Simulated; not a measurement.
# Te3As2 (quintuple layer): band gap by G0W0 on HSE06

Wanted: the gap of Te3As2 (quintuple layer) with a many-body correction, and the time that it takes.

Method: HSE06, then G0W0 on it, plane waves, PAW, in the unnamed code.

**1. The structure**

The cell holds 5 atoms: 3 Te and 2 As. Its edges and angles: a = 4.068 Å, b = 4.068 Å, c = 37.100 Å, α = 90.0°, β = 90.0°, γ = 120.0°. Vacuum lies along c.

The structure was relaxed with PBE. The runs that relaxed it are not among those shown. Spin-orbit coupling is left out unless a step names it. The Coulomb interaction is cut off across the vacuum.

The logs state that the PAW files were generated under PBE.

**2. HSE06 levels on the mesh and at listed points**

HSE06 mixes in a quarter of exact exchange at short range.

This step: DFT, HSE06, plane waves, PAW; PAW set soft_1.

Contents of input.yaml:

```yaml
crystal:
  lattice:
    - [4.0679918065, 0.0, 0.0]
    - [-2.0339959032, 3.5229842468, 0.0]
    - [0.0, 0.0, 37.1]
  atoms:
    - { symbol: Te, position: [0.0, 0.0, 0.5] }
    - { symbol: As, position: [0.3333333333, 0.6666666667, 0.5501909022] }
    - { symbol: As, position: [0.6666666667, 0.3333333333, 0.4498090978] }
    - { symbol: Te, position: [0.6666666667, 0.3333333333, 0.5934760859] }
    - { symbol: Te, position: [0.3333333333, 0.6666666667, 0.4065239141] }
  periodic: [true, true, false]
kpoints:
  mp_grid: { grid: [3, 3, 1] }
  band_path:
    path:
      - [0.0, 0.0, 0.0]
      - [0.5, 0.0, 0.0]
      - [0.3333333333, 0.3333333333, 0.0]
      - [0.1, 0.1, 0.0]
      - [0.1, 0.0, 0.0]
    npoints: 1
hamiltonian:
  xc: hse06
  pseudopotentials: { kind: paw, paw: { folder: soft_1 } }
scf:
  occupations: { method: fixed }
  n_extra_bands: 5
  convergence: { dr2_threshold: 1.0e-10 }
output:
  eigenvalues: true
```

On the command line:

```
dft run input.yaml --threads 4 --pin off --max-ram 17510MiB --backend cpu --events-out ev --progress --plain --runs-dir out
```

Numbers of over 12 decimals in the logs are rounded to 6 here.

The log of the run:

```text
scf.n_extra_bands = 5 over 39 filled bands (N_el = 78.0): the run solves 44 bands
Engine: dft, aarch64-unknown-linux-gnu
Pseudopotentials: kind: paw
Pseudopotential: Te, paw, valence charge 16, recommended cutoff 420 eV (normal), soft_1/Te.paw
Pseudopotential: As, paw, valence charge 15, recommended cutoff 420 eV (normal), soft_1/As.paw
Functional definition: HSE06
  parameter a = 0.25
  parameter omega = 0.11/bohr
  exchange = pbe_x - a*pbe_x_sr(omega) + a*exact_x_sr(omega)
  correlation = pbe_c
davidson cushion auto → on  (no smearing: the cushion is to keep the highest requested band from converging to the state above it; pin scf.eigensolver.cushion to override)
Crystal: 5 atoms, lattice volume = 531.698 Å³
Basis set: ecut = 420 eV, 10407 PW (Γ)
Bands: 44, of which v1, the nominal top of the filled ones, is band 39 counted from 1 (38 counted from 0)
Symmetry: 12 space group operations
Space group: P-3m1 (ITA 164), of the structure as read, at distance tolerance 8.1e-5 Å
k-points: 3 of 9
Non-local potential: Te, projectors of the file, l = 0: 2, l = 1: 2, l = 2: 2, l = 3: 1
Non-local potential: As, projectors of the file, l = 0: 2, l = 1: 2, l = 2: 3, l = 3: 1
PAW form: soft (Blöchl's): semilocal exchange-correlation on the pseudo side does not see the compensation charge
PAW frozen core: Te, regenerated for the run's functional, and the local potential with it (the file was generated under x = pbe(κ = 0.804, μ = 0.219515), c = pbe(β = 0.066725))
PAW frozen core: As, regenerated for the run's functional, and the local potential with it (the file was generated under x = pbe(κ = 0.804, μ = 0.219515), c = pbe(β = 0.066725))
PAW one-centre angular grid: Te, 590 points (default); XC on 64 Gauss nodes
PAW one-centre angular grid: As, 590 points (default); XC on 64 Gauss nodes
Initial density: superposition of atomic densities (neutral atoms: chi_scale 0, normalization atom)
Initial wavefunctions: pseudopotential atomic-orbital guess
Functional: x = pbe(κ = 0.804, μ = 0.219515), c = pbe(β = 0.066725), warm-up for x = pbe(κ = 0.804, μ = 0.219515) + 0.25 (exact − pbe) at short range (hse, ω = 0.207870 Å⁻¹), c = pbe(β = 0.066725); HSE06 as pw.x's `hse` composes it (authors' and Libxc's form: `xc: wpbeh`)
iter 1 solved again at ethr=4.60e-4 eV; its pass at ethr=1.00e-1 eV (dr2=3.59e-1 eV) is discarded
SCF iter   1: F=—  HF=-30652.566227 eV  |F-HF|=—  |Δ(HF+E_count)|=         —  Δρ=7.70e-3  dr2=4.00e-1  ethr=4.60e-4  ⟨swp⟩=7.0  Hψ=794  notcnv=0
preconditioner: auto → none  [insulator: Δε(μ)=1.244 eV  Ē_g=7.677 eV  n_scr=88 (ndim 8)  ℏωp=8.5 eV  f_vac=0.707]
SCF iter   2: F=—  HF=-30652.746502 eV  |F-HF|=—  |Δ(HF+E_count)|=   1.80e-1  Δρ=6.24e-3  dr2=2.21e0  ethr=4.60e-4  ⟨swp⟩=4.0  Hψ=350  notcnv=0  recentre
SCF iter   3: F=—  HF=-30652.579409 eV  |F-HF|=—  |Δ(HF+E_count)|=   1.67e-1  Δρ=5.56e-3  dr2=5.24e-1  ethr=4.60e-4  ⟨swp⟩=4.3  Hψ=336  notcnv=0
SCF iter   4: F=—  HF=-30652.540180 eV  |F-HF|=—  |Δ(HF+E_count)|=   3.92e-2  Δρ=3.67e-3  dr2=4.96e-2  ethr=4.60e-4  ⟨swp⟩=3.0  Hψ=300  notcnv=0
iter 5 solved again at ethr=2.93e-6 eV; its pass at ethr=6.36e-5 eV (dr2=2.29e-3 eV) is discarded
SCF iter   5: F=—  HF=-30652.544125 eV  |F-HF|=—  |Δ(HF+E_count)|=   3.94e-3  Δρ=8.29e-4  dr2=2.31e-3  ethr=2.93e-6  ⟨swp⟩=3.3  Hψ=648  notcnv=0
SCF iter   6: F=—  HF=-30652.544704 eV  |F-HF|=—  |Δ(HF+E_count)|=   5.79e-4  Δρ=2.33e-4  dr2=2.09e-4  ethr=2.93e-6  ⟨swp⟩=3.0  Hψ=308  notcnv=0
SCF iter   7: F=-30652.544722 eV  HF=-30652.544726 eV  |F-HF|=4.48e-6  |Δ(HF+E_count)|=   2.26e-5  Δρ=8.22e-5  dr2=2.24e-5  ethr=2.68e-7  ⟨swp⟩=4.0  Hψ=386  notcnv=0
SCF 1 stopped early in 7 iterations: F = -30652.544722 eV  dr2 = 2.24e-5
  greatest PAW one-centre occupation: 0.999 electrons in one spin orbital (limit 2), on the As atom at site 2 (counted from 0), in its partial waves of l = 2
Initial density: handed on by an earlier stage of this run
Initial wavefunctions: those handed on with the density
Functional: x = pbe(κ = 0.804, μ = 0.219515) + 0.25 (exact − pbe) at short range (hse, ω = 0.207870 Å⁻¹), c = pbe(β = 0.066725); HSE06 as pw.x's `hse` composes it (authors' and Libxc's form: `xc: wpbeh`)
Exchange kernel: α = 0.2500, screened, ω = 0.2079 Å⁻¹, Wigner–Seitz truncation, v(0) = 992.8880 eV·Å³, q-mesh 3×3×1, nearest image of the exchange supercell L = 12.20 Å, pair-density grid 20×20×160, without the augmentation charges, whose exchange is taken in its separable form by FFT convolution over the k-point mesh (sized by the pseudopotential files, 24×24×250 at the most), smooth part of the exact exchange by density-matrix convolution
Frozen-core exchange: fock
SCF iter   1: F=—  HF=-30667.677849 eV  |F-HF|=—  |Δ(HF+E_count)|=         —  Δρ=2.64e-3  dr2=4.46e-2  ethr=2.87e-7  ⟨swp⟩=10.0  Hψ=719  notcnv=0
preconditioner: auto → none  [insulator: Δε(μ)=1.760 eV  Ē_g=8.723 eV  n_scr=88 (ndim 8)  ℏωp=8.5 eV  f_vac=0.710]
[...]
SCF 2 stopped early in 6 iterations: F = -30667.669476 eV  dr2 = 6.32e-6
hybrid outer 1: dexx = +1.714e-2 eV, tail = 1.46e-4 eV
Exchange kernel: α = 0.2500, screened, ω = 0.2079 Å⁻¹, Wigner–Seitz truncation, v(0) = 992.8880 eV·Å³, q-mesh 3×3×1, nearest image of the exchange supercell L = 12.20 Å, pair-density grid 20×20×160, without the augmentation charges, whose exchange is taken in its separable form by FFT convolution over the k-point mesh (sized by the pseudopotential files, 24×24×250 at the most), smooth part of the exact exchange by density-matrix convolution
Frozen-core exchange: fock
SCF iter   1: F=—  HF=-30667.669307 eV  |F-HF|=—  |Δ(HF+E_count)|=         —  Δρ=1.86e-5  dr2=9.62e-6  ethr=9.37e-7  ⟨swp⟩=2.7  Hψ=293  notcnv=0
preconditioner: auto → none  [insulator: Δε(μ)=1.732 eV  Ē_g=8.721 eV  n_scr=88 (ndim 8)  ℏωp=8.5 eV  f_vac=0.710]
iter 2 solved again at ethr=5.93e-10 eV; its pass at ethr=8.71e-9 eV (dr2=4.63e-7 eV) is discarded
SCF iter   2: F=—  HF=-30667.669310 eV  |F-HF|=—  |Δ(HF+E_count)|=   3.79e-6  Δρ=1.06e-5  dr2=6.91e-7  ethr=5.93e-10  ⟨swp⟩=2.7  Hψ=741  notcnv=0
SCF iter   3: F=—  HF=-30667.669311 eV  |F-HF|=—  |Δ(HF+E_count)|=   9.57e-7  Δρ=3.55e-6  dr2=1.82e-7  ethr=5.93e-10  ⟨swp⟩=4.7  Hψ=425  notcnv=0
SCF iter   4: F=—  HF=-30667.669311 eV  |F-HF|=—  |Δ(HF+E_count)|=   4.39e-8  Δρ=8.78e-7  dr2=1.96e-8  ethr=1.58e-10  ⟨swp⟩=3.0  Hψ=322  notcnv=0
SCF iter   5: F=—  HF=-30667.669311 eV  |F-HF|=—  |Δ(HF+E_count)|=   3.76e-8  Δρ=5.04e-7  dr2=2.35e-9  ethr=1.83e-11  ⟨swp⟩=5.0  Hψ=372  notcnv=0
SCF iter   6: F=—  HF=-30667.669311 eV  |F-HF|=—  |Δ(HF+E_count)|=   1.48e-9  Δρ=2.67e-7  dr2=1.34e-9  ethr=2.23e-12  ⟨swp⟩=4.0  Hψ=400  notcnv=0
SCF iter   7: F=—  HF=-30667.669311 eV  |F-HF|=—  |Δ(HF+E_count)|=  3.60e-10  Δρ=1.16e-7  dr2=6.28e-10  ethr=1.16e-12 (applied; sched 1.00e-12)  ⟨swp⟩=3.0  Hψ=345  notcnv=0
SCF iter   8: F=—  HF=-30667.669311 eV  |F-HF|=—  |Δ(HF+E_count)|=   3.22e-9  Δρ=1.63e-7  dr2=9.62e-10  ethr=1.34e-12 (applied; sched 1.00e-12)  ⟨swp⟩=5.3  Hψ=389  notcnv=0
SCF iter   9: F=-30667.669311 eV  HF=-30667.669311 eV  |F-HF|=1.24e-10  |Δ(HF+E_count)|=  1.35e-10  Δρ=5.42e-8  dr2=9.39e-11  ethr=1.16e-12 (applied; sched 1.00e-12)  ⟨swp⟩=3.0  Hψ=342  notcnv=0
SCF 3 converged in 9 iterations: F = -30667.669311 eV  dr2 = 9.39e-11
hybrid outer 2: dexx = +1.697e-6 eV, tail = 6.38e-8 eV, Δε = 4.13e-3 eV (about 1.55e-4 eV left of the loop's levels)
the search or the solves at the SCF's close seem to have found levels that the self-consistency loop had missed (the run counts 1). By its estimate they hold under 1e-12 electrons; where the run keeps them, the occupations were computed again with them
NSCF: frozen V_eff on 5 k-points
hybrid SCF converged: 2 outer / 15 inner (+7 warm-up), last move |dexx| = 1.70e-6 eV, tail = 6.38e-8 eV
Stability not checked: this state was not tested for a lower state beside it, because the functional holds exact exchange (a hybrid, or Hartree-Fock), whose exchange loop this test does not read (fock_operator; see scf.lower_state_search)
Free energy (F): -30667.669312 eV
Frozen-core exchange: fock
Harris-Foulkes:  -30667.669312 eV  (|F-HF|=1.24e-10)
Internal energy: -30667.669312 eV  (E = F + TS)
E sigma→0 (E₀):  -30667.669312 eV
Fermi energy:    -5.701230 eV
--- Per-component energies (eV) ---
  E_band       = -2544.203549
  E_kinetic    = 700.416092
  E_local      = -252276.363496  (includes V_loc(G=0)·N_el)
  E_nonlocal   = -597.596175
  E_hartree    = 125837.289472
  E_xc         = -407.739951
  E_vxc        = -361.559809  (∫ρ·V_xc dr)
  E_exx        = -256.489572  (= α·E_x^exact, valence–valence)
  E_paw        = -17891.844914  (= ΣΔE_a)
  E_vpaw       = -1170.701595  (= ΣTr[D̂ρ^β])
  E_aug_tail   = 0.000257  (compensation charges beyond the density's cutoff)
  E_ewald      = 114226.721545
  E_core_change = -2.062569  (= ΣΔE_core)
  E_smearing   = -0.000000  (= −TS)
  E_closure    = -0.000000  (closes the sum)
  Σ components = -30667.669312   (vs F -30667.669312, Δ=-2.18e-11)
--- Band table (eV) ---
  k-point 0: bands = [... 35 lower, -6.5373, -5.9004, -5.7012, -5.7012, -3.9690, -3.8239, -3.8239, -2.4417, ... 1 higher]
  k-point 1: bands = [... 35 lower, -7.6491, -6.6301, -5.9164, -5.8427, -3.5476, -3.0662, -2.8713, -1.4365, ... 1 higher]
  k-point 2: bands = [... 35 lower, -8.5665, -6.8715, -5.8652, -5.8652, -3.2574, -2.6078, -2.6078, -1.1185, ... 1 higher]
  the weakly bound empty levels are not read free of the cell's end (exact_exchange)
```

The job ended after 87 s (4 threads of Arm Neoverse V2, shared host; peak memory 4 GiB; 5.2 min of CPU time).

In the SCF lines HF is the Harris–Foulkes energy and dr2 the Hartree energy of the density residual, in eV; the loop may stop once dr2 is under the threshold and the program's other checks hold. Hψ counts applications of the Hamiltonian.

Numbers from this step:

- gap: 0.9983 eV
- valence top at: k = (0.100, 0.100, 0.000)
- conduction bottom at: k = (0.100, 0.000, 0.000)
- least direct gap: 1.072 eV
- cell height: 37.1 Å
- thickness between outer atoms: 6.936 Å
- ionisation potential (top face): 5.181 eV
- electron affinity (top face): 4.183 eV
- exact-exchange fraction: 0.25

Over mesh and listed points the gap is 0.998 eV, from k = (0.100, 0.100, 0.000) to k = (0.100, 0.000, 0.000). The least direct gap found is 1.072 eV, at k = (0.100, 0.000, 0.000). On the 3×3×1 mesh alone the same run gives 1.732 eV, so that mesh misses an edge of HSE06: 1.732 − 0.998 = +0.734 eV.

(Continued in part 2 of 2.)

[Paths, hosts, dates, memory and timing lines, banners, echoed tables and standing remarks are left out of the program output.]

[Logs are printed without paths, hosts, clocks, repeated set-up lines and the standing remarks that a program may print on its own settings, such as how far it seeks lower states.]

[Runs of the session that timed out or met a known fault of the program may be left out.]

[Cells called generated may have been cut or substituted from an entry of the Crystallography Open Database or the Materials Project.]

[Hosts, paths, dates, database ids (printed as entryN), source tags and the programs' standing remarks are cut or masked in the printed files.]
